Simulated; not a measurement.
# Calculated records

```
! title: Mg2V: relaxing a made-up structure
! method: DFT, PBE, plane-wave PAW, files of the set soft_1, scalar-relativistic, ferromagnetic start, cell and ions relaxed at zero pressure; PAW set soft_1 (and 1 further level or step)
! program: unnamed code
! settings of one run: cutoff 420 eV, 9×9×9 k-mesh, Fermi-Dirac occupations, smearing width 0.05 eV, collinear spin, PAW set soft 1, starting moments 2 2 0 0 0 0 μB
! cost: 2 runs, 2.3 min in all on 4 threads of Arm Neoverse V1, shared host (the runs of this entry)
! notes: In doubt: warnings of the run leave room for a lower electronic state, so energies may not be the lowest and differences between runs may mislead. The run is spin-polarised, with a total moment of 6.09 μB a cell (absolute 6.38). The program’s warnings: other magnetic order. Bands cross the Fermi level, so it is a metal or semimetal at this level. The program estimates, without running it, that another magnetic order lies lower than the one relaxed here.
! space group, relaxed: I4/mmm
! conventional cell: a = 4.105, b = 4.105, c = 15.164 Å; α = 90.0°, β = 90.0°, γ = 90.0°
! volume per atom: 21.29 Å³ (guess 17.89)
! total moment: 6.09 μB in the cell of 6 atoms
CELL_PARAMETERS angstrom
-2.05250 2.05250 7.58204
2.05250 -2.05250 7.58204
2.05250 2.05250 -7.58204
ATOMIC_POSITIONS crystal
V 0.86549 0.86549 0.00000
V 0.13451 0.13451 0.00000
Mg 0.67326 0.67326 0.00000
Mg 0.32674 0.32674 0.00000
Mg 0.00000 0.50000 0.50000
Mg 0.50000 0.00000 0.50000
```

[Logs are printed without paths, hosts, clocks, repeated set-up lines and the standing remarks that a program may print on its own settings, such as how far it seeks lower states.]

[Hosts, paths, dates, database ids (printed as entryN), source tags and the programs' standing remarks are cut or masked in the printed files.]
